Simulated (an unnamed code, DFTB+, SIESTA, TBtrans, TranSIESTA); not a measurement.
# Green-function transport: phenylene between two Au chains, part 3 of 6

Which level of theory is enough for the transmission of phenylene between two Au chains? The current runs along the third cell vector; the first and last atoms are layers of the leads.

SIESTA 5.4.2, TranSIESTA 5.4.2, TBtrans 5.4.2, the unnamed code and DFTB+ 25.1; PBE, numerical atomic orbitals (DZP), PseudoDojo norm-conserving files converted to PSML; other levels are named step by step (the session's first sound run).

So far, conductance (G₀): step 4 (T(E) at 0 V, case PBE, DZP) 0.750. Also open channels of the lead: step 4 1.000.

## 5. The same cell by plane waves

This step: PBE, plane waves with PAW; transmission by layers (unnamed code).

Plane waves have no basis tied to the atoms, so this run checks the orbital bases from outside. It uses PAW potentials and a periodic cell whose end atoms stand for the leads. Level: PBE, plane waves with PAW; transmission by layers.

input.yaml

```yaml
crystal:
  lattice:
    - [10.7981810026, 0.0, 0.0]
    - [0.0, 9.0, 0.0]
    - [0.0, 0.0, 30.3096518313]
  atoms:
    - { symbol: Au, position: [0.5, 0.5, 0.042890628] }
    - { symbol: Au, position: [0.5, 0.5, 0.1286718839] }
    - { symbol: Au, position: [0.5, 0.5, 0.2144531398] }
    - { symbol: Au, position: [0.5, 0.5, 0.3002343957] }
    - { symbol: Au, position: [0.5, 0.5, 0.3860156516] }
    - { symbol: C, position: [0.500000003, 0.500000011, 0.4539808005] }
    - { symbol: H, position: [0.699023382, 0.500000001, 0.4590632725] }
    - { symbol: H, position: [0.300976624, 0.499999964, 0.4590632725] }
    - { symbol: C, position: [0.611866499, 0.500000013, 0.4769904002] }
    - { symbol: C, position: [0.388133506, 0.500000002, 0.4769904004] }
    - { symbol: C, position: [0.611866499, 0.50000001, 0.5230095998] }
    - { symbol: C, position: [0.388133507, 0.500000023, 0.5230095999] }
    - { symbol: H, position: [0.699023381, 0.499999982, 0.540936728] }
    - { symbol: H, position: [0.300976625, 0.500000018, 0.5409367281] }
    - { symbol: C, position: [0.500000003, 0.50000002, 0.5460191995] }
    - { symbol: Au, position: [0.5, 0.5, 0.6139843484] }
    - { symbol: Au, position: [0.5, 0.5, 0.6997656043] }
    - { symbol: Au, position: [0.5, 0.5, 0.7855468602] }
    - { symbol: Au, position: [0.5, 0.5, 0.8713281161] }
    - { symbol: Au, position: [0.5, 0.5, 0.957109372] }
kpoints:
  mp_grid: { grid: [1, 1, 3] }
hamiltonian:
  xc: pbe
scf:
  occupations: { method: fermi_dirac, width: 0.05 }
output:
  transmission:
    leads: [[0, 1]]
    e_range: [-2.0, 2.0]
    de: 0.05
    kmesh: [1, 1]
    reduced_basis: true
  write_potential: true
  write_density: true
  volumetric_format: npy
```

Started as:

```bash
dft run input.yaml --threads 2 --pin off --max-ram 4096MiB --backend cpu --events-out ev --progress --plain --runs-dir out
```

Numbers of over 12 decimals in the logs are rounded to 6 here.

What it wrote:

```text
Engine: dft, x86_64-unknown-linux-gnu
Pseudopotentials: kind: paw
Pseudopotential: Au, paw, valence charge 19, recommended cutoff 420 eV (normal), Au.paw
Pseudopotential: C, paw, valence charge 4, recommended cutoff 420 eV (normal), C.paw
Pseudopotential: H, paw, valence charge 1, recommended cutoff 420 eV (normal), H.paw
Functional definition: PBE
  parameter kappa = 0.804
  parameter beta = 0.066725
  exchange = pbe_x(kappa = kappa, mu = beta*pi^2/3)
  correlation = pbe_c(beta = beta)
Crystal: 20 atoms, lattice volume = 2945.602 Å³
Basis set: ecut = 420 eV, 57527 PW (Γ)
Bands: 131, of which v1, the nominal top of the filled ones, is band 109 counted from 1 (108 counted from 0)
Symmetry: 8 space group operations
Space group: Pmmm (ITA 47), of the structure as read, at distance tolerance 1.4e-4 Å
k-points: 2 of 3
Non-local potential: Au, projectors of the file, l = 0: 3, l = 1: 2, l = 2: 2, l = 3: 1
Non-local potential: C, projectors of the file, l = 0: 2, l = 1: 2, l = 2: 1
Non-local potential: H, projectors of the file, l = 0: 2, l = 1: 1
PAW form: soft (Blöchl's): semilocal exchange-correlation on the pseudo side does not see the compensation charge
PAW one-centre angular grid: Au, 590 points (default); XC on 64 Gauss nodes
PAW one-centre angular grid: C, 110 points (default); XC on 64 Gauss nodes
PAW one-centre angular grid: H, 110 points (default); XC on 64 Gauss nodes
Initial density: superposition of atomic densities (neutral atoms: chi_scale 0, normalization atom), corrected by the library's trained network
Initial wavefunctions: pseudopotential atomic-orbital guess
Functional: x = pbe(κ = 0.804, μ = 0.219515), c = pbe(β = 0.066725)
SCF iter   1: F=—  HF=-133046.256394 eV  |F-HF|=—  |Δ(HF+E_count)|=         —  Δρ=5.35e-3  dr2=3.37e0  ethr=1.77e-3  ⟨swp⟩=7.0  Hψ=1027  notcnv=0  defer=9
preconditioner: auto → LDOS  [insulator: Δε(μ)=0.112 eV  Ē_g=6.987 eV  σ=0.050 eV  W_gap=0.50  n_scr=274 (ndim 8)  ℏωp=8.0 eV  f_vac=0.807  D(μ)=12.25/eV (n_scr^D=32)  ε∞_Penn≈2.3  β→1.0]
SCF iter   2: F=—  HF=-133046.148384 eV  |F-HF|=—  |Δ(HF+E_count)|=   1.08e-1  Δρ=6.42e-3  dr2=3.03e0  ethr=1.54e-3  ⟨swp⟩=3.5  Hψ=433  notcnv=0  defer=23
SCF iter   3: F=—  HF=-133045.997519 eV  |F-HF|=—  |Δ(HF+E_count)|=   1.51e-1  Δρ=1.05e-3  dr2=1.16e-1  ethr=1.39e-3  ⟨swp⟩=2.0  Hψ=262  notcnv=0  defer=23
SCF iter   4: F=—  HF=-133046.002107 eV  |F-HF|=—  |Δ(HF+E_count)|=   4.59e-3  Δρ=4.71e-4  dr2=1.99e-2  ethr=5.31e-5  ⟨swp⟩=1.5  Hψ=303  notcnv=0  defer=23
SCF iter   5: F=—  HF=-133046.003024 eV  |F-HF|=—  |Δ(HF+E_count)|=   9.18e-4  Δρ=3.78e-4  dr2=1.34e-2  ethr=9.11e-6  ⟨swp⟩=2.0  Hψ=298  notcnv=0  defer=23
SCF iter   6: F=—  HF=-133046.003492 eV  |F-HF|=—  |Δ(HF+E_count)|=   4.68e-4  Δρ=2.88e-4  dr2=8.24e-3  ethr=6.14e-6  ⟨swp⟩=1.0  Hψ=239  notcnv=0  defer=23
SCF iter   7: F=—  HF=-133046.003252 eV  |F-HF|=—  |Δ(HF+E_count)|=   2.40e-4  Δρ=1.34e-4  dr2=1.57e-3  ethr=3.78e-6  ⟨swp⟩=1.0  Hψ=239  notcnv=0  defer=23
SCF iter   8: F=—  HF=-133046.003277 eV  |F-HF|=—  |Δ(HF+E_count)|=   2.51e-5  Δρ=5.13e-5  dr2=1.62e-4  ethr=7.20e-7  ⟨swp⟩=2.0  Hψ=335  notcnv=0  defer=23
SCF iter   9: F=—  HF=-133046.003284 eV  |F-HF|=—  |Δ(HF+E_count)|=   7.18e-6  Δρ=3.49e-5  dr2=1.04e-4  ethr=7.41e-8  ⟨swp⟩=2.0  Hψ=316  notcnv=0  defer=23
SCF iter  10: F=—  HF=-133046.003293 eV  |F-HF|=—  |Δ(HF+E_count)|=   9.63e-6  Δρ=1.80e-5  dr2=2.49e-5  ethr=4.79e-8  ⟨swp⟩=2.5  Hψ=317  notcnv=0  defer=23
SCF iter  11: F=—  HF=-133046.003497 eV  |F-HF|=—  |Δ(HF+E_count)|=   2.03e-4  Δρ=1.14e-5  dr2=8.49e-6  ethr=1.14e-8  ⟨swp⟩=2.0  Hψ=365  notcnv=0  defer=23
SCF iter  12: F=—  HF=-133046.003499 eV  |F-HF|=—  |Δ(HF+E_count)|=   2.51e-6  Δρ=4.18e-6  dr2=9.97e-7  ethr=3.90e-9  ⟨swp⟩=2.0  Hψ=360  notcnv=0  defer=23
SCF iter  13: F=—  HF=-133046.003500 eV  |F-HF|=—  |Δ(HF+E_count)|=   8.35e-7  Δρ=1.84e-6  dr2=2.11e-7  ethr=4.57e-10  ⟨swp⟩=2.0  Hψ=368  notcnv=0  defer=23
SCF iter  14: F=-133046.003500 eV  HF=-133046.003500 eV  |F-HF|=2.45e-8  |Δ(HF+E_count)|=   1.63e-7  Δρ=8.36e-7  dr2=3.94e-8  ethr=4.59e-11  ⟨swp⟩=19.0  Hψ=1194  notcnv=0
SCF 1 converged in 14 iterations: F = -133046.003500 eV  dr2 = 3.94e-8
[...]
transmission: 5 of 47 steps passed
WARN: the run was ended behind the SCF: a stop after 8 completed steps of the transmission. The result of record stands; what else was asked for is given out only as far as it was finished by then, or is formed of that. The run will not end as completed
SCF converged after 14 iterations
the last check of whether an eigenvalue changes by more than its tolerance under the output density was not made (no_room)
Free energy (F): -133046.003500 eV
Harris-Foulkes:  -133046.003500 eV  (|F-HF|=2.45e-8)
Internal energy: -133045.858386 eV  (E = F + TS)
E sigma→0 (E₀):  -133045.930943 eV
Entropy (-TS):   -0.145114 eV (-7.256 meV/atom)
Fermi energy:    -4.537771 eV
--- Per-component energies (eV) ---
  E_band       = -6676.270298
  E_kinetic    = 6649.779404
  E_local      = -72110.839526  (includes V_loc(G=0)·N_el)
  E_nonlocal   = 920.539238
  E_hartree    = 32334.505662
  E_xc         = -2582.031280
  E_vxc        = -3122.021073  (∫ρ·V_xc dr)
  E_paw        = -97676.794947  (= ΣΔE_a)
  E_vpaw       = -3682.757738  (= ΣTr[D̂ρ^β])
  E_aug_tail   = 0.008861  (compensation charges beyond the density's cutoff)
  E_ewald      = -581.025798
  E_smearing   = -0.145114  (= −TS)
  E_closure    = 0.000000  (closes the sum)
  Σ components = -133046.003500   (vs F -133046.003500, Δ=0.00e0)
--- Band table (eV) ---
  k-point 0: bands = [... 105 lower, -4.8688, -4.7583, -4.6545, -4.5915, -4.3866, -4.0146, -2.9565, -1.8229, ... 18 higher]
  k-point 1: bands = [... 105 lower, -4.7509, -4.7384, -4.6531, -4.6291, -4.5228, -3.8949, -3.0188, -1.8080, ... 18 higher]
Error: SIGTERM received: cancelled by the caller after 8 completed steps of the transmission, in an analysis behind the self-consistent cycle: that cycle's result was reported, and what else the deck asks for behind it is given out only as far as it was finished by then, or is formed of that: a resume of the run directory makes the rest
```

Elapsed: 13 min, on 2 threads of AMD EPYC 7R43, shared host; peak memory 3.5 GiB.

The column dr2 measures how far the density is from self-consistency, as an energy; F and HF (Harris–Foulkes) agree once it is small.

The run was cut off at its time limit.

The program's message: “Error: SIGTERM received: cancelled by the caller after 8 completed steps of the transmission, in an analysis behind the self-consistent cycle: that cycle's result was reported, and what else the deck …”

The time given ran out before the run ended, so this step gives no result.

## 6. Self-consistent junction under bias, bias 0.3 V

This step: PBE, numerical atomic orbitals (DZP), PseudoDojo norm-conserving files converted to PSML; open system by non-equilibrium Green functions (TranSIESTA 5.4.2).

The lower lead's level is set to +0.15 eV and the upper one's to -0.15 eV. The run starts from the density of the voltage before, since a large jump in bias often fails to converge.

DEV.fdf

```
SystemLabel DEV
NumberOfAtoms 20
NumberOfSpecies 3
%block ChemicalSpeciesLabel
  1 79 Au
  2 6 C
  3 1 H
%endblock ChemicalSpeciesLabel
LatticeConstant 1.0 Ang
%block LatticeVectors
  10.798181 0.000000 0.000000
  0.000000 9.000000 0.000000
  0.000000 0.000000 30.309652
%endblock LatticeVectors
AtomicCoordinatesFormat Ang
%block AtomicCoordinatesAndAtomicSpecies
  5.399091 4.500000 1.300000 1
  5.399091 4.500000 3.900000 1
  5.399091 4.500000 6.500000 1
  5.399091 4.500000 9.100000 1
  5.399091 4.500000 11.700000 1
  5.399091 4.500000 13.760000 2
  7.548181 4.500000 13.914048 3
  3.250000 4.500000 13.914048 3
  6.607045 4.500000 14.457413 2
  4.191136 4.500000 14.457413 2
  6.607045 4.500000 15.852239 2
  4.191136 4.500000 15.852239 2
  7.548181 4.500000 16.395604 3
  3.250000 4.500000 16.395604 3
  5.399091 4.500000 16.549652 2
  5.399091 4.500000 18.609652 1
  5.399091 4.500000 21.209652 1
  5.399091 4.500000 23.809652 1
  5.399091 4.500000 26.409652 1
  5.399091 4.500000 29.009652 1
%endblock AtomicCoordinatesAndAtomicSpecies
XC.Functional GGA
XC.Authors PBE
PAO.BasisSize DZP
PAO.EnergyShift 0.01 Ry
PAO.SplitNorm 0.15
Mesh.Cutoff 300 Ry
ElectronicTemperature 300 K
Spin non-polarized
MaxSCFIterations 120
SCF.MustConverge true
SCF.DM.Tolerance 0.002
SCF.H.Tolerance 0.03 eV
TS.SCF.DM.Tolerance 0.0001
TS.SCF.H.Tolerance 3.675e-04 Ry
SCF.Mixer.Method Pulay
SCF.Mixer.Weight 0.1
SCF.Mixer.History 4
WriteMullikenPop 1
%block kgrid.MonkhorstPack
  1 0 0 0.0
  0 1 0 0.0
  0 0 5 0.0
%endblock kgrid.MonkhorstPack
%block TS.Elecs
  Left
  Right
%endblock TS.Elecs
%block TS.Elec.Left
  HS ELEC.TSHS
  DM-init bulk
  chemical-potential Left
  semi-inf-direction -A3
  electrode-position 1
  bulk true
  Eta 0.0001 eV
  Out-of-core true
  tbt.Out-of-core false
%endblock TS.Elec.Left
%block TS.Elec.Right
  HS ELEC.TSHS
  DM-init bulk
  chemical-potential Right
  semi-inf-direction +A3
  electrode-position end -1
  bulk true
  Eta 0.0001 eV
  Out-of-core true
  tbt.Out-of-core false
%endblock TS.Elec.Right
%block TS.ChemPots
  Left
  Right
%endblock TS.ChemPots
%block TS.ChemPot.Left
  mu V/2
  contour.eq
    begin
      C-Left
      T-Left
    end
%endblock TS.ChemPot.Left
%block TS.Contour.C-Left
  part circle
  from -130.0 eV + V/2 to -10 kT + V/2
  points 40
  method g-legendre
%endblock TS.Contour.C-Left
%block TS.Contour.T-Left
  part tail
  from prev to inf
  points 10
  method g-fermi
%endblock TS.Contour.T-Left
%block TS.ChemPot.Right
  mu -V/2
  contour.eq
    begin
      C-Right
      T-Right
    end
%endblock TS.ChemPot.Right
%block TS.Contour.C-Right
  part circle
  from -130.0 eV - V/2 to -10 kT - V/2
  points 40
  method g-legendre
%endblock TS.Contour.C-Right
%block TS.Contour.T-Right
  part tail
  from prev to inf
  points 10
  method g-fermi
%endblock TS.Contour.T-Right
TS.Elecs.Neglect.Principal true
TS.Contours.Eq.Pole 2.5 eV
%block TS.Contours.nEq
  neq
%endblock TS.Contours.nEq
%block TS.Contour.nEq.neq
  part line
  from -|V|/2 - 5 kT to |V|/2 + 5 kT
  delta 0.02 eV
  method mid-rule
%endblock TS.Contour.nEq.neq
SaveElectrostaticPotential true
DM.UseSaveDM true
SolutionMethod transiesta
TS.Voltage 0.3 eV
TS.SCF.dQ.Converge false
TS.Contours.nEq.Eta 0.005 eV
```

Started as:

```bash
OMP_NUM_THREADS=1 mpirun -n 2 siesta DEV.fdf > dzp.scf0.3.out
```

What it wrote:

```text
[set-up: chosen lines alone; mixer, timer, moment and ruler lines and repeats of a warning are left out throughout]
                           *  WELCOME TO SIESTA  *
reinit: Reading from file DEV.fdf
reinit: System Label: DEV
Semicore shell(s) with  8 electrons included in the valence for Au
# WARNING: This information might be incomplete!
siesta: System type = chain
initatomlists: Number of atoms, orbitals, and projectors:     20   288   318
redata: Spin configuration                          = none
redata: Mesh Cutoff                                 =   300.0000 Ry
redata: Max. number of SCF Iter                     =      120
Total number of electrons:   218.000000
siesta: k-grid: Number of k-points = 3
ts: Voltage                                         =    0.3000 Volts
ts: Electronic temperature                          =  300.000000 K
ts: Solution method                                 =    BTD
ts:           >> Electrodes <<
ts: >> Left
ts:   Semi-infinite direction for electrode         = negative wrt. E3
ts:   Chemical shift                                =    0.150000 eV
ts:   Electronic temperature                        =  300.000000 K
ts:   Bulk H, S in electrode region                 =    T
ts: >> Right
ts:   Semi-infinite direction for electrode         = positive wrt. E3
ts:   Chemical shift                                =   -0.150000 eV
ts:   Electronic temperature                        =  300.000000 K
ts:   Bulk H, S in electrode region                 =    T
ts:            >> Residual contour <<
ts:    Number of poles                              =   16
ts:    Number of poles                              =   16
ts:          >> Equilibrium contour <<
ts:         >> non-Equilibrium contour <<
 Left principal cell is perfect!
 Right principal cell is perfect!
Attempting to read DM, EDM from TSDE file... Succeeded...
                     *  WELCOME TO TRANSIESTA  *
InitMesh: MESH = 120 x 96 x 320 = 3686400
InitMesh: Mesh cutoff (required, used) =   300.000   308.063 Ry
[...]
transiesta: Charge distribution, target =    218.00000
Total charge                  [Q]  :    217.99828
Device                        [D]  :    103.52606
Left                          [E1] :    56.55665
Left                 / device [C1] :     0.45779
Right                         [E2] :    56.55665
Right                / device [C2] :     0.45779
Other                         [O]  :      0.44335
Excess charge                [dQ]  : -1.71786E-03
ts-q:         D        E1        C1        E2        C2         dQ
ts-q:   103.517    56.557     0.461    56.557     0.447 -0.187E-01
[...]
iscf     Eharris(eV)        E_KS(eV)     FreeEng(eV)     dDmax    Ef(eV) dHmax(eV)
ts-scf:    1   -48724.268249   -48724.519242   -48724.519242  0.082843 -5.295959  0.838338
ts-q:   103.564    56.557     0.461    56.557     0.456  0.381E-01
ts-scf:    2   -48725.138590   -48724.883198   -48724.883198  0.111970 -5.295959  0.724958
ts-q:   103.515    56.557     0.460    56.557     0.453 -0.149E-01
ts-scf:    3   -48724.290936   -48724.599201   -48724.599201  0.048849 -5.295959  0.175407
ts-q:   103.532    56.557     0.460    56.557     0.454  0.196E-02
ts-scf:    4   -48724.796379   -48724.698106   -48724.698106  0.014590 -5.295959  0.057996
ts-q:   103.526    56.557     0.460    56.557     0.454 -0.338E-02
ts-scf:    5   -48724.639173   -48724.668838   -48724.668838  0.001571 -5.295959  0.020753
ts-q:   103.527    56.557     0.459    56.557     0.455 -0.214E-02
ts-scf:    6   -48724.682661   -48724.675671   -48724.675671  0.001145 -5.295959  0.008740
ts-q:   103.527    56.557     0.459    56.557     0.455 -0.235E-02
ts-scf:    7   -48724.672346   -48724.674003   -48724.674003  0.000412 -5.295959  0.005289
ts-q:   103.527    56.557     0.459    56.557     0.455 -0.224E-02
ts-scf:    8   -48724.674110   -48724.674037   -48724.674037  0.000387 -5.295959  0.004688
ts-q:   103.527    56.557     0.459    56.557     0.455 -0.223E-02
ts-scf:    9   -48724.673567   -48724.673809   -48724.673809  0.000121 -5.295959  0.002803
ts-q:   103.527    56.557     0.459    56.557     0.455 -0.235E-02
ts-scf:   10   -48724.672089   -48724.672948   -48724.672948  0.000130 -5.295959  0.001822
ts-q:   103.527    56.557     0.459    56.557     0.455 -0.228E-02
ts-scf:   11   -48724.673382   -48724.673169   -48724.673169  0.000125 -5.295959  0.001109
ts-q:   103.527    56.557     0.459    56.557     0.455 -0.235E-02
ts-scf:   12   -48724.671945   -48724.672559   -48724.672559  0.000115 -5.295959  0.000479
ts-q:   103.527    56.557     0.459    56.557     0.455 -0.233E-02
ts-scf:   13   -48724.672862   -48724.672710   -48724.672710  0.000012 -5.295959  0.000335
SCF Convergence by DM+H criterion
max |DM_out - DM_in|         :     0.0000120954
max |H_out - H_in|      (eV) :     0.0003347449
     Q(TS) - Q(dev)          :    -0.0023339070
SCF cycle converged after 13 iterations
[...]
siesta: E_KS(eV) =           -41332.1496
[...]
Max    1.502650    constrained
[...]
Max    1.502650    constrained
[...]
transiesta: Charge distribution, target =    218.00000
Total charge                  [Q]  :    217.99767
Device                        [D]  :    103.52712
Left                          [E1] :    56.55665
Left                 / device [C1] :     0.45899
Right                         [E2] :    56.55665
Right                / device [C2] :     0.45491
Other                         [O]  :      0.44335
Excess charge                [dQ]  : -2.33391E-03
[...]
siesta: Final energy (eV):
siesta:  Band Struct. =   -6832.732609
siesta:       Kinetic =   12362.225714
siesta:       Hartree =   32287.954585
siesta:         Edftu =       0.000000
siesta:       Eso     =       0.000000
siesta:    Ext. field =       0.000000
siesta:         Exch. =   -7036.084844
siesta:         Corr. =    -434.093882
siesta:     Bulk bias =       0.000000
siesta:   Exch.-corr. =   -7470.178727
siesta:  Ion-electron =  -78261.997971
siesta:       Ion-ion =    -250.153209
siesta:       Ekinion =       0.000000
siesta: D3 dispersion =       0.000000
siesta:         Total =  -41332.149608
ts:         E-dN  =       4.911618
ts:     Band Stru =   -2954.435923
ts:       Kinetic =    5374.427850
ts:      Ion-elec =  -78666.723209
ts:         Total =  -48724.672710
siesta:         Fermi =      -5.295959
siesta: Atomic forces (eV/Ang):
siesta:      1    0.000000   -0.000000   -0.087600
siesta:      2    0.000001    0.000000   -0.028808
siesta:      3    0.000000   -0.000000    0.259104
siesta:      4    0.000000    0.000000   -0.500691
siesta:      5   -0.000001    0.000000    1.112166
siesta:      6   -0.000029   -0.000000   -1.502650
siesta:      7    0.795388    0.000000   -0.337122
siesta:      8   -0.795386    0.000000   -0.337123
siesta:      9   -0.002388   -0.000000   -0.778542
siesta:     10    0.002416    0.000000   -0.778545
siesta:     11    0.048045    0.000000    0.854723
siesta:     12   -0.048018    0.000000    0.854727
siesta:     13    0.795036    0.000000    0.341690
siesta:     14   -0.795035   -0.000000    0.341692
siesta:     15   -0.000029   -0.000000    1.349507
siesta:     16   -0.000001   -0.000000   -1.112663
siesta:     17    0.000000    0.000000    0.191203
siesta:     18    0.000000   -0.000000    0.071991
siesta:     19    0.000001    0.000000    0.073135
siesta:     20    0.000000    0.000000   -0.065532
siesta: ----------------------------------------
siesta:    Tot    0.000001    0.000000   -0.079338
[...]
WARNING: BASIS_ENTHALPY and BASIS_HARRIS_ENTHALPY files are deprecated. They will be removed in future releases.
[...]
Mulliken Atomic Populations:
Atom #   charge [q] valence [e]  Species
     1    -0.000000   19.000000  Au
     2     0.000041   18.999959  Au
     3    -0.007859   19.007859  Au
     4    -0.004965   19.004965  Au
     5     0.083724   18.916276  Au
     6    -0.121970    4.121970  C
     7    -0.219785    1.219785  H
     8    -0.219785    1.219785  H
     9     0.243346    3.756654  C
    10     0.243346    3.756654  C
    11     0.242476    3.757524  C
    12     0.242476    3.757524  C
    13    -0.220411    1.220411  H
    14    -0.220411    1.220411  H
    15    -0.118451    4.118451  C
    16     0.082642   18.917358  Au
    17     0.003698   18.996302  Au
    18    -0.005874   19.005874  Au
    19     0.000094   18.999906  Au
    20     0.000000   19.000000  Au
--------------------
 Total     0.002334
[...]
dhscf: Vacuum level (max, mean) =    0.326446    0.047260 eV
[...]
Job completed
Job completed
```

Hardware: 2 MPI ranks.

Numbers from this step:

* excess charge of the open region: -0.00233 e

Electrostatic, mean over the points within 1.5 Å of the atoms' projections. Table of potential energy less that at 0 V, bias 0.3 V by z:

| z (Å) | potential energy less that at 0 V, bias 0.3 V (eV) |
| --- | --- |
| 0 | 0.150 |
| 1 | 0.144 |
| 2 | 0.138 |
| 3 | 0.133 |
| 4 | 0.127 |
| 5 | 0.122 |
| 6 | 0.119 |
| 7 | 0.117 |
| 8 | 0.108 |
| 9 | 0.0890 |
| 10 | 0.0759 |
| 11 | 0.0546 |
| 12 | 0.0533 |
| 13 | 0.0524 |
| 14 | 0.0330 |
| 15 | 0.0175 |
| 16 | -3.3e-5 |
| 17 | -0.0277 |
| 18 | -0.0565 |
| 19 | -0.0584 |
| 20 | -0.0711 |
| 21 | -0.0937 |
| 22 | -0.110 |
| 23 | -0.122 |
| 24 | -0.123 |
| 25 | -0.124 |
| 26 | -0.128 |
| 27 | -0.133 |
| 28 | -0.138 |
| 29 | -0.143 |
| 30 | -0.149 |

The open region is not held to a fixed charge; it ends 0.0023 electron under neutrality, which is small. Over a third of the bias falls in the electrode layers or within 2 Å of them; a longer scattering region was not tried.

(Part 3 of 6 ends here.)

[Logs are printed without paths, hosts, clocks, repeated set-up lines and the standing remarks that a program may print on its own settings, such as how far it seeks lower states.]

[Hosts, paths, dates, database ids (printed as entryN), source tags and the programs' standing remarks are cut or masked in the printed files.]

[The hand estimate by Mott's formula is printed only where it lies within 25 % of the full integral.]
